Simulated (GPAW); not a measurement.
Entries from a set of simulations; values are calculated unless marked as measured.

```json
{"subject": "A 8-layer slab of Nb(100): simulated STM images", "lattice_ang": [[3.3, 0.0, 0.0], [0.0, 3.3, 0.0], [0.0, 0.0, 25.55]], "atoms": [["Nb", 0.5, 0.5, 0.274], ["Nb", 0.0, 0.0, 0.3386], ["Nb", 0.5, 0.5, 0.4031], ["Nb", 0.0, 0.0, 0.4677], ["Nb", 0.5, 0.5, 0.5312], ["Nb", 0.0, 1.0, 0.5977], ["Nb", 0.5, 0.5, 0.6624], ["Nb", 0.0, 1.0, 0.7192]], "method": "GPAW, PAW setups; slab in vacuum (and 1 further level or step)", "program": "GPAW 26.7.0", "settings_of_one_run": "mode pw, cutoff 400 eV, PBE, k mesh (10, 10), fermi-dirac smearing, smearing width 0.1 eV, nbands 160, dipole on, probe 4.8 Å, height 3.5 Å, STM (-1.5, 2) V", "cost": "2 runs, 70 min in all on 1 thread of Arm Neoverse V2, shared host (the runs of this entry)", "notes": "The images are of Tersoff-Hamann type: an s-wave tip, no tip-sample forces, heights closer than in a microscope. The in-plane lattice was kept as typed, which isn’t the functional’s own and leaves some strain; spin-orbit coupling and temperature are left out.", "results": {"work_function_upper_and_lower_face": "3.615 and 3.740 eV", "dipole_along_the_normal": "0.00751 e Å", "corrugation_at_minus_1p5_v": "0.0127 Å", "corrugation_at_2_v": "0.238 Å"}}
```

[Logs are printed without paths, hosts, clocks, repeated set-up lines and the standing remarks that a program may print on its own settings, such as how far it seeks lower states.]

[Hosts, paths, dates, database ids (printed as entryN), source tags and the programs' standing remarks are cut or masked in the printed files.]
